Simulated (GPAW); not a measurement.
## Na chain with two Fe atoms in line: current against bias, fitted and tested on a withheld row

System: Na chain with two Fe atoms in line, 14 Na and 2 Fe in the cell. Cell as run: a = 9.000, b = 9.000, c = 50.558 Å, angles 90.0, 90.0, 90.0°, 16 atoms. From the study “Ballistic transport through a Na chain with two Fe atoms in line, from relaxation to T(E)”.

Method: GPAW LCAO, PAW setups; relaxation of the junction within the symmetry of its start, lead ends held; GPAW LCAO, PAW setups; Landauer transmission from Green's functions with principal layers (ASE), zero bias (GPAW 26.7.0). Settings shared by all rows: DZP basis, PBE, grid spacing 0.18 Å, smearing width 0.1 eV, energies (-2, 2, 0.025) eV, broadening 0.0001 eV, 1×1×2 SCF mesh, 9 k-points along the leads, period 13.2 Å, temperature 300 K, collinear spin, starting moments on Fe, summing to 6 μB. The leads kept an estimated spacing and the cell its length, so the junction may be under some tension or compression. The geometry comes from the orbital basis, which tends to overbind, and kept the symmetry of the start, so a structure of lower symmetry may lie lower. The currents use the zero-bias T(E) throughout, which holds only while the bias is small against the distance to the nearest feature. One magnetic start was tried; another order may lie lower.

Current through one cell, from the zero-bias transmission. not self-consistent under bias; the bias window is split evenly.

Results; the value marked ? is withheld:

```csv
bias (V),current (μA)
0.1,5.79
0.2,11.57
0.5,28.74
1,56.46
1.5,?
2,97.63
```

Q: Choose a law, fit it, and give the withheld current (bias = 1.5 V).

**Law.** With a transmission fixed at zero bias and a window split evenly, the current is odd in the bias: the first term is the conductance and the next ones follow the change of the transmission across the window. In symbols, I = c1 V + c3 V³ + c5 V⁵, with current in μA.

**Fit.** Least squares on 5 rows gives c1 = 57.7846, c3 = -1.0215 and c5 = -0.30523.

```csv
bias (V),computed,fit,computed − fit
0.1,5.79,5.777,0.013
0.2,11.57,11.549,0.021
0.5,28.74,28.755,-0.015
1,56.46,56.458,0.002
2,97.63,97.630,0.000
```

In this fit the linear term is a conductance of 0.746 G₀ (G₀ = 77.48 μS).

**Prediction.** At bias = 1.5 V the law predicts 80.911 μA. The computed value is 82.19 μA, 1.279 above the prediction (1.6 % of it). The row lies between fitted rows, so this is an interpolation. The miss is 98 times the rms residual of the fit, 0.013.

The run (GPAW, transmission, PBE, LCAO, spin-polarised, Na7Fe, 16 atoms, k-mesh 1×1×2, basis dzp, transverse mesh 1×1) took 6.2 min on 1 thread of Arm Neoverse V1, shared host.

[Logs are printed without paths, hosts, clocks, repeated set-up lines and the standing remarks that a program may print on its own settings, such as how far it seeks lower states.]

[Hosts, paths, dates, database ids (printed as entryN), source tags and the programs' standing remarks are cut or masked in the printed files.]
